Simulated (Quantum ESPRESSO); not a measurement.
# BaCaS2 (invented, CuAu-ordered zincblende type): band edges, effective masses and transport

How do electrons and holes move in BaCaS2 (invented, CuAu-ordered zincblende type)? Find the band edges, their curvature and the transport coefficients against doping.

Calculated with Quantum ESPRESSO 7.5; DFT PBE, scalar-relativistic, plane waves, SG15 norm-conserving pseudopotentials.

Report form: the programs' logs are mostly left out.

### Step 1. The structure

Symmetry: P-4m2, No. 115, tetragonal system. Conventional cell: a = 4.825 Å, b = 4.825 Å, c = 6.824 Å, α = 90.00°, β = 90.00°, γ = 90.00°. Ca has 4 S at 2.95 Å nearest. Ba has 4 S at 2.95 Å nearest. S has 2 Ca at 2.95 Å and 2 Ba at 2.95 Å nearest. Farther neighbours and most contacts between anions are not listed.

Coordinates:

```cif
data_structure
_symmetry_space_group_name_H-M 'P 1'
_symmetry_Int_Tables_number 1
_cell_length_a 4.8255
_cell_length_b 4.8255
_cell_length_c 6.8243
_cell_angle_alpha 90.000
_cell_angle_beta 90.000
_cell_angle_gamma 90.000
_cell_volume 158.91
loop_
_atom_site_label
_atom_site_type_symbol
_atom_site_fract_x
_atom_site_fract_y
_atom_site_fract_z
_atom_site_occupancy
Ca1 Ca 0.00000 0.00000 0.00000 1
Ba2 Ba 0.50000 0.50000 0.50000 1
S3 S 0.00000 0.50000 0.25000 1
S4 S 0.50000 0.00000 0.75000 1
```

### Step 2. A first look on a coarse mesh

A coarse mesh with broad smearing shows cheaply whether there is a gap and how far the cell is from rest. The later settings follow from it.

Contents of probe.in:

```
&CONTROL
  calculation = 'scf'
  prefix      = 'x'
  outdir      = './tmp'
  pseudo_dir  = './pseudo'
  tprnfor     = .true.
  tstress     = .true.
  verbosity   = 'high'
/
&SYSTEM
  ibrav       = 0
  nat         = 4
  ntyp        = 3
  ecutwfc     = 60.0
  occupations = 'smearing'
  smearing    = 'gaussian'
  degauss     = 0.01
/
&ELECTRONS
  conv_thr         = 1.0d-07
  mixing_beta      = 0.7
  electron_maxstep = 100
/
ATOMIC_SPECIES
 Ca     40.0780  Ca.upf
 Ba    137.3270  Ba.upf
 S      32.0600  S.upf
CELL_PARAMETERS angstrom
     4.825490000    0.000000000    0.000000000
     0.000000000    4.825490000    0.000000000
     0.000000000    0.000000000    6.824280000
ATOMIC_POSITIONS crystal
 Ca     0.000000000   0.000000000   0.000000000
 Ba     0.500000000   0.500000000   0.500000000
 S      0.000000000   0.500000000   0.250000000
 S      0.500000000   0.000000000   0.750000000
K_POINTS automatic
 4 4 4 0 0 0
```

Started as:

```sh
OMP_NUM_THREADS=1 mpirun -n 4 pw.x -nk 4 -in probe.in > probe.out
```

It took 13 s on 4 MPI ranks of Intel Xeon Platinum 8375C at 2.90GHz (Ice Lake), shared host; peak memory 0.12 GiB.

A gap read on the k-mesh alone can miss the band edges.

This step gave:

* free energy: -2267.3098 eV
* energy per atom: -566.8275 eV
* volume per atom: 39.73 Å³
* pressure: -1.355 GPa
* gap on the ground-state mesh: 2.469 eV

Force by atom:

```csv
atom,x (eV/Å),y (eV/Å),z (eV/Å),size
Ca1,0.00,0.00,0.00,0.00
Ba2,0.00,0.00,0.00,0.00
S3,0.00,0.00,-1.15,1.15
S4,0.00,0.00,1.15,1.15
```

The cell starts stretched (-1.4 GPa), and the mesh shows a gap of 2.47 eV.

### Step 3. Relaxing the structure

Gaps and masses hang on the geometry, which is therefore relaxed at this level first.

Contents of relax.in:

```
&CONTROL
  calculation   = 'vc-relax'
  prefix        = 'x'
  outdir        = './tmp'
  pseudo_dir    = './pseudo'
  tprnfor       = .true.
  tstress       = .true.
  forc_conv_thr = 2.0d-05
  etot_conv_thr = 1.0d-07
  nstep         = 40
/
&SYSTEM
  ibrav       = 0
  nat         = 4
  ntyp        = 3
  ecutwfc     = 60.0
  occupations = 'fixed'
  nbnd        = 18
/
&ELECTRONS
  conv_thr         = 1.0d-11
  mixing_beta      = 0.7
  electron_maxstep = 100
/
&IONS
/
&CELL
  press_conv_thr = 0.1
/
ATOMIC_SPECIES
 Ca     40.0780  Ca.upf
 Ba    137.3270  Ba.upf
 S      32.0600  S.upf
CELL_PARAMETERS angstrom
     4.825490000    0.000000000    0.000000000
     0.000000000    4.825490000    0.000000000
     0.000000000    0.000000000    6.824280000
ATOMIC_POSITIONS crystal
 Ca     0.000000000   0.000000000   0.000000000
 Ba     0.500000000   0.500000000   0.500000000
 S      0.000000000   0.500000000   0.250000000
 S      0.500000000   0.000000000   0.750000000
K_POINTS automatic
 6 6 4 0 0 0
```

Started as:

```sh
OMP_NUM_THREADS=1 mpirun -n 4 pw.x -nk 4 -in relax.in > relax.out
```

The job ended after 6.5 min (4 MPI ranks; peak memory 0.13 GiB; 26 min of CPU time).

The steps of the relaxation (22 of 24):

```csv
step,energy less that of the first step (eV),largest force (eV/Å),volume (Å³)
1,0.0000,1.1533,158.91
2,-0.0611,1.0436,157.81
3,-0.1423,0.8754,156.11
4,-0.2382,0.6120,153.49
5,-0.3181,0.1902,149.47
6,-0.3265,0.0190,147.56
8,-0.3266,0.0005,147.67
9,-0.3266,0.0007,147.65
10,-0.3266,0.0019,147.63
11,-0.3266,0.0032,147.59
12,-0.3266,0.0048,147.55
13,-0.3267,0.0069,147.49
14,-0.3267,0.0096,147.41
15,-0.3268,0.0129,147.30
16,-0.3269,0.0164,147.18
17,-0.3270,0.0178,147.12
19,-0.3272,0.0116,147.20
20,-0.3272,0.0046,147.35
21,-0.3273,0.0009,147.43
22,-0.3273,0.0002,147.47
23,-0.3273,0.0001,147.47
24,-0.3261,0.0002,147.47
```

```csv
"conventional cell, symmetrised",before,after,change
a (Å),4.825,4.746,-1.7 %
b (Å),4.825,4.746,-1.7 %
c (Å),6.824,6.548,-4.1 %
volume (Å³/atom),39.73,36.87,-7.2 %
```

The atoms that moved most (Å, as changes of fractional coordinates times the final cell):

```csv
atom,dx,dy,dz,length
S4,0.000,0.000,0.227,0.227
S3,0.000,0.000,-0.227,0.227
```

The relaxed structure:

```cif
data_structure
_symmetry_space_group_name_H-M 'P 1'
_symmetry_Int_Tables_number 1
_cell_length_a 4.7458
_cell_length_b 4.7458
_cell_length_c 6.5476
_cell_angle_alpha 90.000
_cell_angle_beta 90.000
_cell_angle_gamma 90.000
_cell_volume 147.47
loop_
_atom_site_label
_atom_site_type_symbol
_atom_site_fract_x
_atom_site_fract_y
_atom_site_fract_z
_atom_site_occupancy
Ca1 Ca 0.00000 0.00000 0.00000 1
Ba2 Ba 0.50000 0.50000 0.50000 1
S3 S 0.00000 0.50000 0.21539 1
S4 S 0.50000 0.00000 0.78461 1
```

Numbers from this step:

```yaml
free_energy: -2267.6361 eV
energy_per_atom: -566.9090 eV
volume_per_atom: 36.87 Å³
pressure: -0.005 GPa
```

The relaxation ends with a largest force of 1.9e-4 eV/Å.

### Step 4. Ground state

The self-consistent density of the unstrained cell, on which its band runs build.

Contents of scf.in:

```
&CONTROL
  calculation = 'scf'
  prefix      = 'x'
  outdir      = './tmp'
  pseudo_dir  = './pseudo'
  tprnfor     = .true.
  tstress     = .true.
/
&SYSTEM
  ibrav       = 0
  nat         = 4
  ntyp        = 3
  ecutwfc     = 60.0
  occupations = 'fixed'
  nbnd        = 18
/
&ELECTRONS
  conv_thr         = 1.0d-12
  mixing_beta      = 0.7
  electron_maxstep = 100
/
ATOMIC_SPECIES
 Ca     40.0780  Ca.upf
 Ba    137.3270  Ba.upf
 S      32.0600  S.upf
CELL_PARAMETERS angstrom
     4.745840652    0.000000000    0.000000000
     0.000000000    4.745840652    0.000000000
     0.000000000    0.000000000    6.547623763
ATOMIC_POSITIONS crystal
 Ca     0.000000000   0.000000000   0.000000000
 Ba     0.500000000   0.500000000   0.500000000
 S      0.000000000   0.500000000   0.215389768
 S      0.500000000   0.000000000   0.784610232
K_POINTS automatic
 6 6 4 0 0 0
```

Started as:

```sh
OMP_NUM_THREADS=1 mpirun -n 4 pw.x -nk 4 -in scf.in > scf.out
```

Wall time 29 s (4 MPI ranks); peak memory 0.13 GiB; 1.9 min of CPU time.

At this level the gap is 2.47 eV on the k-mesh of the self-consistent run, which can miss the band edges.

### Step 5. Band mesh and path

Transport needs the bands over the whole zone. They are solved at fixed density on 12×12×10 points, with empty bands.

nscf.in, as its differences from scf.in of step 4:

```diff
@@ -1,3 +1,4 @@
 &CONTROL
-  calculation = 'scf'
+  verbosity = 'high'
+  calculation = 'nscf'
   prefix      = 'x'
@@ -5,6 +6,5 @@
   pseudo_dir  = './pseudo'
-  tprnfor     = .true.
-  tstress     = .true.
 /
 &SYSTEM
+  nbnd = 26
   ibrav       = 0
@@ -14,5 +14,6 @@
   occupations = 'fixed'
-  nbnd        = 18
 /
 &ELECTRONS
+  diago_full_acc = .true.
+  diago_thr_init = 1.0d-9
   conv_thr         = 1.0d-12
@@ -35,2 +36,2 @@
 K_POINTS automatic
- 6 6 4 0 0 0
+ 12 12 10 0 0 0
```

Started as:

```sh
OMP_NUM_THREADS=1 mpirun -n 4 pw.x -nk 4 -in nscf.in > nscf.out
```

It took 2.6 min on 4 MPI ranks; peak memory 0.09 GiB.

Numbers from this step:

```
gap on the band mesh : 2.469 eV
```

### Step 6. Bands along a path

The levels are followed along a path through the zone.

A path through the symmetry points, for the eye.

bands.in, as its differences from nscf.in of step 5:

```diff
@@ -2,3 +2,3 @@
   verbosity = 'high'
-  calculation = 'nscf'
+  calculation = 'bands'
   prefix      = 'x'
@@ -35,3 +35,12 @@
  S      0.500000000   0.000000000   0.784610232
-K_POINTS automatic
- 12 12 10 0 0 0
+K_POINTS crystal
+ 75
+   0.000000000  0.000000000  0.000000000 1
+   0.000000000  0.062500000  0.000000000 1
+   0.000000000  0.125000000  0.000000000 1
+   0.000000000  0.187500000  0.000000000 1
+   0.000000000  0.250000000  0.000000000 1
+   0.000000000  0.312500000  0.000000000 1
+   0.000000000  0.375000000  0.000000000 1
+   0.000000000  0.437500000  0.000000000 1
+      [... 67 more points cut here ...]
```

Started as:

```sh
OMP_NUM_THREADS=1 mpirun -n 4 pw.x -nk 4 -in bands.in > bands.out
```

The job ended after 75 s (4 MPI ranks; peak memory 0.09 GiB).

Electronic bands along the path, in eV, zero at the Fermi or highest occupied level of the dense run; v1 is the highest filled band, c1 the lowest empty one:

```csv
point,v4,v3,v2,v1,c1,c2,c3,c4
Γ,-0.96,-0.89,-0.55,-0.55,2.47,3.10,4.50,4.84
halfway,-0.93,-0.85,-0.64,-0.57,3.19,3.31,4.49,4.71
X,-0.91,-0.72,-0.70,-0.59,3.73,3.90,4.44,4.53
halfway,-0.95,-0.70,-0.64,-0.18,3.28,3.61,3.95,5.01
M,-0.90,-0.55,-0.55,0.00,3.33,3.33,3.69,5.25
halfway,-0.96,-0.94,-0.70,-0.28,3.22,3.59,3.92,4.83
Γ,-0.96,-0.89,-0.55,-0.55,2.47,3.10,4.50,4.84
halfway,-0.99,-0.99,-0.53,-0.53,2.93,3.28,4.36,4.95
Z,-1.01,-1.01,-0.52,-0.52,3.54,3.73,3.92,5.12
halfway,-0.97,-0.93,-0.58,-0.53,3.93,3.94,4.29,5.04
R,-0.92,-0.76,-0.65,-0.47,4.21,4.48,4.78,4.79
halfway,-1.08,-0.74,-0.63,-0.45,3.70,3.76,3.96,4.85
A,-0.83,-0.72,-0.48,-0.48,3.22,3.22,3.66,4.90
halfway,-1.06,-0.92,-0.55,-0.54,3.87,4.00,4.41,4.53
Z,-1.01,-1.01,-0.52,-0.52,3.54,3.73,3.92,5.12
jump to X,-0.91,-0.72,-0.70,-0.59,3.73,3.90,4.44,4.53
halfway,-0.91,-0.74,-0.62,-0.57,4.03,4.03,4.58,4.81
R,-0.92,-0.76,-0.65,-0.47,4.21,4.48,4.78,4.79
jump to M,-0.90,-0.55,-0.55,0.00,3.33,3.33,3.69,5.25
halfway,-1.06,-0.52,-0.52,-0.23,3.28,3.28,3.67,5.05
A,-0.83,-0.72,-0.48,-0.48,3.22,3.22,3.66,4.90
```

On this path the gap is indirect, 2.47 eV, with the valence top at M and the conduction bottom at Γ. The least direct gap is 3.01 eV.

### Step 7. Locating the extrema

An extremum need not lie on a mesh point. Small steps around each candidate give slope and curvature, and a Newton step moves towards the true extremum.

Edit bands.in of step 6 so:

```diff
@@ -36,11 +36,21 @@
 K_POINTS crystal
- 75
-   0.000000000  0.000000000  0.000000000 1
-   0.000000000  0.062500000  0.000000000 1
-   0.000000000  0.125000000  0.000000000 1
-   0.000000000  0.187500000  0.000000000 1
-   0.000000000  0.250000000  0.000000000 1
-   0.000000000  0.312500000  0.000000000 1
-   0.000000000  0.375000000  0.000000000 1
-   0.000000000  0.437500000  0.000000000 1
-      [... 67 more points cut here ...]
+ 19
+   0.333333333 -0.500000000  0.000000000 1
+   0.369574272 -0.500000000  0.000000000 1
+   0.333333333 -0.463759061  0.000000000 1
+   0.333333333 -0.500000000  0.050000000 1
+   0.358959547 -0.474373786  0.000000000 1
+   0.358959547 -0.525626214  0.000000000 1
+   0.358959547 -0.500000000  0.035355339 1
+   0.358959547 -0.500000000 -0.035355339 1
+   0.333333333 -0.474373786  0.035355339 1
+   0.333333333 -0.474373786 -0.035355339 1
+   0.297092394 -0.500000000  0.000000000 1
+   0.333333333 -0.536240939  0.000000000 1
+   0.333333333 -0.500000000 -0.050000000 1
+   0.307707120 -0.525626214  0.000000000 1
+   0.307707120 -0.474373786  0.000000000 1
+   0.307707120 -0.500000000 -0.035355339 1
+   0.307707120 -0.500000000  0.035355339 1
+   0.333333333 -0.525626214 -0.035355339 1
+   0.333333333 -0.525626214  0.035355339 1
```

It took 19 s on 4 MPI ranks; peak memory 0.09 GiB.

### Step 8. Search between mesh points

Contents of bands.in:

```
&CONTROL
  verbosity = 'high'
  calculation = 'bands'
  prefix      = 'x'
  outdir      = './tmp'
  pseudo_dir  = './pseudo'
/
&SYSTEM
  nbnd = 26
  ibrav       = 0
  nat         = 4
  ntyp        = 3
  ecutwfc     = 60.0
  occupations = 'fixed'
/
&ELECTRONS
  diago_full_acc = .true.
  diago_thr_init = 1.0d-9
  conv_thr         = 1.0d-12
  mixing_beta      = 0.7
  electron_maxstep = 100
/
ATOMIC_SPECIES
 Ca     40.0780  Ca.upf
 Ba    137.3270  Ba.upf
 S      32.0600  S.upf
CELL_PARAMETERS angstrom
     4.745840652    0.000000000    0.000000000
     0.000000000    4.745840652    0.000000000
     0.000000000    0.000000000    6.547623763
ATOMIC_POSITIONS crystal
 Ca     0.000000000   0.000000000   0.000000000
 Ba     0.500000000   0.500000000   0.500000000
 S      0.000000000   0.500000000   0.215389768
 S      0.500000000   0.000000000   0.784610232
K_POINTS crystal
 19
   0.312710048 -0.500000000  0.000000000 1
   0.324790361 -0.500000000  0.000000000 1
   0.312710048 -0.487919687  0.000000000 1
   0.312710048 -0.500000000  0.016666667 1
   0.321252120 -0.491457929  0.000000000 1
   0.321252120 -0.508542071  0.000000000 1
   0.321252120 -0.500000000  0.011785113 1
   0.321252120 -0.500000000 -0.011785113 1
   0.312710048 -0.491457929  0.011785113 1
   0.312710048 -0.491457929 -0.011785113 1
   0.300629735 -0.500000000  0.000000000 1
   0.312710048 -0.512080313  0.000000000 1
   0.312710048 -0.500000000 -0.016666667 1
   0.304167977 -0.508542071  0.000000000 1
   0.304167977 -0.491457929  0.000000000 1
   0.304167977 -0.500000000 -0.011785113 1
   0.304167977 -0.500000000  0.011785113 1
   0.312710048 -0.508542071 -0.011785113 1
   0.312710048 -0.508542071  0.011785113 1
```

Run time: 20 s. Hardware: 4 MPI ranks; peak memory 0.09 GiB.

### Step 9. Curvature at the band edges

Central differences along 13 directions give the curvature at each extremum. Two step lengths are used, which the caption names.

Contents of bands.in:

```
&CONTROL
  verbosity = 'high'
  calculation = 'bands'
  prefix      = 'x'
  outdir      = './tmp'
  pseudo_dir  = './pseudo'
/
&SYSTEM
  nbnd = 26
  ibrav       = 0
  nat         = 4
  ntyp        = 3
  ecutwfc     = 60.0
  occupations = 'fixed'
/
&ELECTRONS
  diago_full_acc = .true.
  diago_thr_init = 1.0d-9
  conv_thr         = 1.0d-12
  mixing_beta      = 0.7
  electron_maxstep = 100
/
ATOMIC_SPECIES
 Ca     40.0780  Ca.upf
 Ba    137.3270  Ba.upf
 S      32.0600  S.upf
CELL_PARAMETERS angstrom
     4.745840652    0.000000000    0.000000000
     0.000000000    4.745840652    0.000000000
     0.000000000    0.000000000    6.547623763
ATOMIC_POSITIONS crystal
 Ca     0.000000000   0.000000000   0.000000000
 Ba     0.500000000   0.500000000   0.500000000
 S      0.000000000   0.500000000   0.215389768
 S      0.500000000   0.000000000   0.784610232
K_POINTS crystal
 265
   0.000000000  0.000000000  0.000000000 1
   0.006042592  0.000000000  0.000000000 1
   0.000000000  0.006042592  0.000000000 1
   0.000000000  0.000000000  0.008336693 1
   0.004272758  0.004272758  0.000000000 1
   0.004272758 -0.004272758  0.000000000 1
   0.004272758  0.000000000  0.005894933 1
   0.004272758  0.000000000 -0.005894933 1
      [... 257 more points cut here ...]
```

It took 4.5 min on 4 MPI ranks; peak memory 0.09 GiB; 18 min of CPU time.

Numbers from this step:

| Quantity | Value |
| --- | --- |
| gap | 2.469 eV |
| least direct gap at the extrema | 3.014 eV |

Principal masses from central differences at 0.008 and 0.03 1/Å; none where several bands meet, where no mass tensor could be fitted or where the gap at the point is too small for a parabola; 0.04 and 0.08 1/Å away from Γ, extrapolated to zero step, since the plane-wave count jumps with k. Band extrema:

```csv
band,point,k1,k2,k3,valleys in the zone,degeneracy,E - E_VBM (eV),direct gap there (eV),m1 (m_e),m2 (m_e),m3 (m_e),DOS mass of one valley (m_e),conductivity mass (m_e),non-parabolicity (1/eV)
conduction,Γ,0,0,0,1,1,2.469,3.014,0.391,0.391,0.402,0.395,0.395,-
conduction,A,0.5,0.5,0.5,1,2,3.224,3.705,-,-,-,-,-,-
conduction,"(0.31,-0.5,0)",0.3131,0.5,0,4,1,3.245,3.348,0.949,1.59,3.44,1.73,1.52,-
valence,M,0.5,0.5,0,1,1,0,3.331,0.888,2.17,2.17,1.61,1.46,-
valence,Z,0,0,0.5,1,2,-0.5218,4.061,-,-,-,-,-,-
```

Cartesian directions of the cell. Directional masses, by row:

```csv
band,point,branch from the edge,offset from the edge (eV),m along 100 (m_e),m along 010 (m_e),m along 001 (m_e),m along 110 (m_e),m along 101 (m_e),m along 011 (m_e),m along 111 (m_e)
conduction,Γ,1,0,0.391,0.391,0.402,0.391,0.396,0.396,0.395
conduction,A,1,0,0.781,0.781,3.29,0.791,1.26,1.26,1.06
conduction,A,2,0,0.699,0.699,3.29,0.691,1.15,1.15,0.935
conduction,"(0.31,-0.5,0)",1,0,0.948,3.44,1.59,1.49,1.19,2.17,1.52
valence,M,1,0,2.17,2.17,0.888,2.17,1.26,1.26,1.46
valence,Z,1,0,6.74,6.74,17.6,11.4,9.71,9.71,13
valence,Z,2,0,6.35,6.35,17.6,4.61,9.37,9.37,6.1
```

The refined gap is 2.469 eV, within a few meV of the value on the ground-state mesh. Spin–orbit coupling is left out, and with these heavy atoms it can move the edges and change the masses.

(Continued in part 2 of 2.)

[Launcher and loader lines and one remark on files are left out of these logs.]

[Logs are printed without paths, hosts, clocks, repeated set-up lines and the standing remarks that a program may print on its own settings, such as how far it seeks lower states.]

[Hosts, paths, dates, database ids (printed as entryN), source tags and the programs' standing remarks are cut or masked in the printed files.]
